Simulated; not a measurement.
# Decaying states in the gap of Hf2AsNCl2, part 2 of 2

Wanted: the relaxed cell of Hf2AsNCl2, its band edges and its decay constants. It is built by putting As for part of the N in the HfNCl structure of space group R-3m, with the volume rescaled by atomic radii. The parent structure comes from the Materials Project.

PBE DFT, plane waves, PAW files (the session's first sound run).

So far. Step 2 (Relaxing the new crystal): The largest force component on a free atom ends at 0.0052 eV/Å.

The structure was built from a prototype and need not be the compound's stable phase.

### 3. Band edges

The energy window and the wavevectors of the next steps follow from the band edges, so these are searched first, off the mesh as well.

Contents of input.yaml:

```yaml
crystal:
  lattice:
    - [1.7677622496, 1.0206180107, 12.4084729865]
    - [-1.7677622496, 1.0206180107, 12.4084729865]
    - [0.0, -2.0412360213, 12.4084729865]
  atoms:
    - { symbol: Hf, position: [0.8957945877, 0.8957945877, 0.8957945877] }
    - { symbol: Hf, position: [0.0939632223, 0.0939632223, 0.0939632223] }
    - { symbol: As, position: [0.8023760846, 0.8023760846, 0.8023760846] }
    - { symbol: "N", position: [0.2152213816, 0.2152213816, 0.2152213816] }
    - { symbol: Cl, position: [0.6123362422, 0.6123362422, 0.6123362422] }
    - { symbol: Cl, position: [0.3803084816, 0.3803084816, 0.3803084816] }
kpoints:
  mp_grid: { grid: [8, 8, 8] }
  band_path: { path: [VBM, CBM], npoints: 30 }
scf:
  occupations: { method: fixed }
hamiltonian:
  xc: pbe
output:
  eigenvalues: true
  write_potential: true
  write_density: true
  volumetric_format: npy
```

The run is started by

```bash
$ dft run input.yaml --threads 2 --pin off --max-ram 4096MiB --backend cpu --events-out ev --progress --plain --runs-dir out
```

Numbers of over 12 decimals in the logs are rounded to 6 here.

The log of the run:

```text
[...]
Crystal: 6 atoms, lattice volume = 134.325 Å³
Basis set: ecut = 420 eV, 2627 PW (Γ), FFT grids on a1−a2, a2, −a2+a3
Bands: 52, of which v1, the nominal top of the filled ones, is band 43 counted from 1 (42 counted from 0)
Symmetry: 6 space group operations
[...]
k-points: 65 of 512 (time reversal used)
[...]
SCF iter   1: F=—  HF=-38849.354318 eV  |F-HF|=—  |Δ(HF+E_count)|=         —  Δρ=5.03e-3  dr2=1.19e-1  ethr=1.77e-3  ⟨swp⟩=5.0  Hψ=9943  notcnv=0  defer=411
[...]
SCF iter  10: F=-38849.329155 eV  HF=-38849.329155 eV  |F-HF|=4.72e-9  |Δ(HF+E_count)|=   6.44e-8  Δρ=2.89e-6  dr2=1.63e-8  ethr=1.16e-10  ⟨swp⟩=11.7  Hψ=12745  notcnv=0
SCF 1 converged in 10 iterations: F = -38849.329155 eV  dr2 = 1.63e-8
[...]
NSCF: frozen V_eff on 32 k-points
[...]
SCF converged after 10 iterations
Free energy (F): -38849.329155 eV
[...]
Internal energy: -38849.329155 eV  (E = F + TS)
E sigma→0 (E₀):  -38849.329155 eV
Fermi energy:    9.334120 eV
[...]
--- Band table (eV; the first three rows and the last of 65) ---
  k-point 0: bands = [... 39 lower, 7.3675, 8.2345, 9.3341, 9.3341, 11.1504, 11.2650, 11.2650, 12.3553, ... 5 higher]
  k-point 1: bands = [... 39 lower, 7.2681, 8.2113, 8.8029, 9.2774, 10.9188, 11.3087, 11.4808, 12.2718, ... 5 higher]
  k-point 2: bands = [... 39 lower, 7.1621, 7.7557, 8.3421, 9.2002, 10.3815, 11.5235, 12.0312, 12.4186, ... 5 higher]
  k-point 64: bands = [... 39 lower, 7.3677, 8.1072, 9.3341, 9.3341, 11.1562, 11.2650, 11.2650, 12.4668, ... 5 higher]
```

Wall time 62 s (2 threads of Arm Neoverse V2, shared host); peak memory 0.58 GiB.

Numbers from this step:

| Quantity | Value |
| --- | --- |
| free energy | -38849.3292 eV |
| Fermi energy | 9.334 eV |
| gap on the k-mesh | 0.5160 eV |
| gap on path | 0.5160 eV, by band count; negative where bands overlap |
| direct gap on path | 0.7460 eV |
| edge places on path | 0, 1.037 1/A along the path |

The electronic bands at the labelled points (eV, zero at the Fermi level (highest filled level under fixed occupations); v1 is the highest filled band, c1 the lowest empty one):

| point | v4 | v3 | v2 | v1 | c1 | c2 | c3 | c4 |
| --- | --- | --- | --- | --- | --- | --- | --- | --- |
| VBM | -1.97 | -1.23 | 0.00 | 0.00 | 1.82 | 1.93 | 1.93 | 3.13 |
| halfway | -2.17 | -1.55 | -1.01 | -0.13 | 1.05 | 2.17 | 2.70 | 3.11 |
| CBM | -1.98 | -1.77 | -0.88 | -0.23 | 0.52 | 3.33 | 3.76 | 4.00 |

The searched edges give 0.516 eV, as on the mesh.

### 4. Complex bands

This step: PBE DFT, plane waves, PAW files; complex bands by layer matching along the plane's normal.

The same crystal is laid in a cell whose first two vectors span the (001) plane (indices of the standard conventional cell, whose axes can be ordered otherwise than in the bulk input). At fixed energy and wavevector in the plane the solver finds all kz, real and complex. A few wavevectors are listed, (0, 0), (-0.5, -0.5) and (0.5, 0) in units of the plane's reciprocal vectors; the slowest state needn't be among them.

Contents of input.yaml:

```yaml
crystal:
  lattice:
    - [3.535524499, 0.0, 0.0]
    - [1.76776225, 3.061854032, 0.0]
    - [1.76776225, -1.020618011, 12.408472986]
  atoms:
    - { symbol: Hf, position: [0.7915891754, 0.1042054123, 0.3126162369] }
    - { symbol: Hf, position: [0.1879264446, 0.9060367777, 0.7181103331] }
    - { symbol: As, position: [0.6047521692, 0.1976239154, 0.5928717462] }
    - { symbol: "N", position: [0.4304427632, 0.7847786184, 0.3543358552] }
    - { symbol: Cl, position: [0.2246724844, 0.3876637578, 0.1629912734] }
    - { symbol: Cl, position: [0.7606169632, 0.6196915184, 0.8590745552] }
kpoints:
  mp_grid: { grid: [8, 8, 8] }
scf:
  occupations: { method: fixed }
hamiltonian:
  xc: pbe
output:
  eigenvalues: true
  transmission:
    leads: [[0, 0]]
    kpoints: [[0.0, 0.0], [-0.5, -0.5], [0.5, 0.0]]
    e_range: [-1.0, 1.52]
    de: 0.05
```

The log of the run:

```text
[...]
Crystal: 6 atoms, lattice volume = 134.325 Å³
Basis set: ecut = 420 eV, 2627 PW (Γ)
Bands: 52, of which v1, the nominal top of the filled ones, is band 43 counted from 1 (42 counted from 0)
Symmetry: 6 space group operations
[...]
k-points: 65 of 512 (time reversal used)
[...]
SCF iter   1: F=—  HF=-38849.354349 eV  |F-HF|=—  |Δ(HF+E_count)|=         —  Δρ=5.03e-3  dr2=1.19e-1  ethr=1.77e-3  ⟨swp⟩=5.0  Hψ=9944  notcnv=0  defer=411
[...]
SCF iter   9: F=-38849.329156 eV  HF=-38849.329156 eV  |F-HF|=1.41e-8  |Δ(HF+E_count)|=   4.00e-7  Δρ=6.73e-6  dr2=9.72e-8  ethr=1.16e-10  ⟨swp⟩=9.9  Hψ=14992  notcnv=0
SCF 1 converged in 9 iterations: F = -38849.329156 eV  dr2 = 9.72e-8
[...]
transmission: 16 of 48 steps passed
transmission: 32 of 48 steps passed
transmission: 48 of 48 steps passed
SCF converged after 9 iterations
Free energy (F): -38849.329156 eV
[...]
Internal energy: -38849.329156 eV  (E = F + TS)
E sigma→0 (E₀):  -38849.329156 eV
Fermi energy:    9.334144 eV
[...]
--- Band table (eV; the first three rows and the last of 65) ---
  k-point 0: bands = [... 39 lower, 7.3675, 8.2346, 9.3341, 9.3341, 11.1505, 11.2650, 11.2650, 12.3553, ... 5 higher]
  k-point 1: bands = [... 39 lower, 7.3675, 8.2168, 9.3341, 9.3341, 11.1514, 11.2650, 11.2650, 12.3724, ... 5 higher]
  k-point 2: bands = [... 39 lower, 7.3676, 8.1726, 9.3341, 9.3341, 11.1535, 11.2650, 11.2650, 12.4128, ... 5 higher]
  k-point 64: bands = [... 39 lower, 7.2246, 7.3819, 8.0742, 8.3466, 10.9931, 11.7989, 12.0302, 12.6438, ... 5 higher]
--- Transmission ---
  basis      : 91 plane waves across, 16 finite elements along
  points     : 3, as listed
  energies   : 51 from -1.000000 to 1.500000 eV about the Fermi level, 0.050000 eV apart; the leads are filled to 0.257998 eV, and channels, transmission and decay are at 0.250000 eV
  crystal 0  : Cl2Hf2N1As1, at the sites [0, 0], period 12.4085 Å: whole cells are its period
    offset         : up to 0.0000 Å between an atom of the period and one for which it stands
    channels       : 0.000000e0 a spin
    conductance    : none, crystal 0 has no channel at the energies, or these end too early or step too widely for 300 K: set another output.transmission.e_range or a lower de, or, where they end at an eighth of basis.ecutwfc, a higher one
    slowest decay  : 0.3115 /Å at (0.0000, 0.0000)
```

Wall time 33 s (2 threads); peak memory 0.58 GiB; 57 s of CPU time.

This step gave:

| Property | Result |
| --- | --- |
| level to which the leads are filled | 0.2580 eV from the Fermi level |
| decay constant at the filling level, zone centre | 0.3115 Å⁻¹ |
| decay constant at the filling level, slowest listed point | 0.3115 Å⁻¹ |

K parallel (0, 0); values up to 1.452 1/Å, a degenerate pair printed once or twice; energies at which all values exceed this have no row. Im kz of the slowest decaying states against energy, zero at the highest filled level on the SCF mesh:

| energy (eV) | decay 1 (Å⁻¹) | decay 2 (Å⁻¹) | decay 3 (Å⁻¹) | decay 4 (Å⁻¹) |
| --- | --- | --- | --- | --- |
| -1.00 | 0.133 | 0.869 | 1.11 | 1.24 |
| -0.90 | 0.176 | 0.879 | 1.08 | 1.21 |
| -0.80 | 0.205 | 0.890 | 1.06 | 1.20 |
| -0.70 | 0.226 | 0.902 | 1.03 | 1.18 |
| -0.60 | 0.243 | 0.915 | 0.998 | 1.16 |
| -0.50 | 0.257 | 0.931 | 0.960 | 1.14 |
| -0.40 | 0.269 | 0.916 | 0.949 | 1.13 |
| -0.30 | 0.279 | 0.867 | 0.965 | 1.11 |
| -0.20 | 0.287 | 0.811 | 0.979 | 1.10 |
| -0.10 | 0.294 | 0.735 | 0.988 | 1.08 |
| 0.00 | 0.188 | 0.300 | 0.995 | 1.06 |
| 0.10 | 0.305 | 0.702 | 0.999 | 1.05 |
| 0.20 | 0.310 | 0.743 | 1.00 | 1.03 |
| 0.30 | 0.313 | 0.763 | 1.000 | 1.01 |
| 0.40 | 0.316 | 0.774 | 0.997 | 0.998 |
| 0.50 | 0.318 | 0.780 | 0.980 | 0.994 |
| 0.60 | 0.319 | 0.784 | 0.962 | 0.989 |
| 0.70 | 0.320 | 0.786 | 0.944 | 0.983 |
| 0.80 | 0.320 | 0.786 | 0.925 | 0.976 |
| 0.90 | 0.320 | 0.786 | 0.906 | 0.968 |
| 1.00 | 0.319 | 0.785 | 0.885 | 0.957 |
| 1.10 | 0.317 | 0.783 | 0.863 | 0.946 |
| 1.20 | 0.314 | 0.781 | 0.840 | 0.932 |
| 1.30 | 0.310 | 0.779 | 0.815 | 0.916 |
| 1.40 | 0.306 | 0.777 | 0.787 | 0.896 |
| 1.50 | 0.299 | 0.756 | 0.778 | 0.869 |

K parallel (-0.5, -0.5); values up to 1.452 1/Å, a degenerate pair printed once or twice; energies at which all values exceed this have no row. Im kz of the slowest decaying states against energy, zero at the highest filled level on the SCF mesh:

| energy (eV) | decay 1 (Å⁻¹) | decay 2 (Å⁻¹) | decay 3 (Å⁻¹) | decay 4 (Å⁻¹) |
| --- | --- | --- | --- | --- |
| -1.00 | 0.281 | 0.691 | 0.717 | 0.796 |
| -0.90 | 0.102 | 0.683 | 0.723 | 0.795 |
| -0.75 | 0.306 | 0.673 | 0.728 | 0.790 |
| -0.60 | 0.367 | 0.665 | 0.727 | 0.782 |
| -0.50 | 0.392 | 0.660 | 0.721 | 0.775 |
| -0.40 | 0.410 | 0.655 | 0.707 | 0.767 |
| -0.25 | 0.429 | 0.581 | 0.648 | 0.754 |
| -0.10 | 0.441 | 0.640 | 0.738 | 0.838 |
| 0.00 | 0.445 | 0.635 | 0.727 | 0.909 |
| 0.10 | 0.446 | 0.629 | 0.714 | 0.841 |
| 0.25 | 0.438 | 0.619 | 0.693 | 0.813 |
| 0.40 | 0.403 | 0.609 | 0.666 | 0.800 |
| 0.50 | 0.273 | 0.602 | 0.643 | 0.794 |
| 0.60 | 0.437 | 0.594 | 0.610 | 0.789 |
| 0.75 | 0.565 | 0.582 | 0.782 | - |
| 0.90 | 0.571 | 0.585 | 0.775 | - |
| 1.00 | 0.564 | 0.592 | 0.771 | - |
| 1.10 | 0.559 | 0.598 | 0.766 | - |
| 1.25 | 0.551 | 0.602 | 0.759 | - |
| 1.40 | 0.544 | 0.604 | 0.751 | - |
| 1.50 | 0.539 | 0.604 | 0.746 | - |

K parallel (0.5, 0); values up to 1.452 1/Å, a degenerate pair printed once or twice; energies at which all values exceed this have no row. The Im kz of the slowest decaying states by energy, zero at the highest filled level on the SCF mesh:

| energy (eV) | decay 1 (Å⁻¹) | decay 2 (Å⁻¹) | decay 3 (Å⁻¹) | decay 4 (Å⁻¹) |
| --- | --- | --- | --- | --- |
| -1.00 | 0.281 | 0.691 | 0.717 | 0.796 |
| -0.90 | 0.102 | 0.683 | 0.723 | 0.795 |
| -0.80 | 0.268 | 0.676 | 0.726 | 0.792 |
| -0.70 | 0.332 | 0.670 | 0.728 | 0.787 |
| -0.60 | 0.367 | 0.665 | 0.727 | 0.782 |
| -0.50 | 0.392 | 0.660 | 0.721 | 0.775 |
| -0.40 | 0.410 | 0.655 | 0.707 | 0.767 |
| -0.30 | 0.423 | 0.650 | 0.664 | 0.758 |
| -0.20 | 0.434 | 0.638 | 0.645 | 0.749 |
| -0.10 | 0.441 | 0.640 | 0.738 | 0.838 |
| 0.00 | 0.445 | 0.635 | 0.727 | 0.909 |
| 0.10 | 0.446 | 0.629 | 0.714 | 0.841 |
| 0.20 | 0.443 | 0.623 | 0.700 | 0.819 |
| 0.30 | 0.432 | 0.616 | 0.685 | 0.808 |
| 0.40 | 0.403 | 0.609 | 0.666 | 0.800 |
| 0.50 | 0.273 | 0.602 | 0.643 | 0.794 |
| 0.60 | 0.437 | 0.594 | 0.610 | 0.789 |
| 0.70 | 0.556 | 0.586 | 0.784 | - |
| 0.80 | 0.573 | 0.578 | 0.780 | - |
| 0.90 | 0.571 | 0.585 | 0.775 | - |
| 1.00 | 0.564 | 0.592 | 0.771 | - |
| 1.10 | 0.559 | 0.598 | 0.766 | - |
| 1.20 | 0.553 | 0.601 | 0.761 | - |
| 1.30 | 0.549 | 0.603 | 0.756 | - |
| 1.40 | 0.544 | 0.604 | 0.751 | - |
| 1.50 | 0.539 | 0.604 | 0.746 | - |

At +0.25 eV, the grid energy nearest the filling level (the middle of the gap on the SCF mesh), the slowest state at the listed wavevectors decays with κ = 0.311 Å⁻¹, its amplitude falling by e over 3.2 Å. Through 1 nm of this crystal that state's transmission falls by exp(−2 × 0.311 Å⁻¹ × 10 Å) = 0.0020.

### 5. Summary of results

| Item | Value |
| --- | --- |
| band gap | 0.516 eV |
| least decay constant at mid-gap, normal to (001) | 0.311 Å⁻¹ |

What this shows: With PBE, the slowest decay at the wavevectors tried is κ = 0.311 Å⁻¹, normal to (001). Through such a film the transmission near mid-gap falls as exp(−2κd), a factor of ten every 3.7 Å. A free electron under a barrier of half the gap would need a mass of 1.4 mₑ to decay at this rate. The compound is made up by substitution; its stability against other phases and against distortions of the cell's symmetry was not tested. A semilocal functional narrows gaps, so real decay constants are likely larger.

[Logs are printed without paths, hosts, clocks, repeated set-up lines and the standing remarks that a program may print on its own settings, such as how far it seeks lower states.]

[Hosts, paths, dates, database ids (printed as entryN), source tags and the programs' standing remarks are cut or masked in the printed files.]

[New means built here by substitution; the compound itself may be known and measured.]
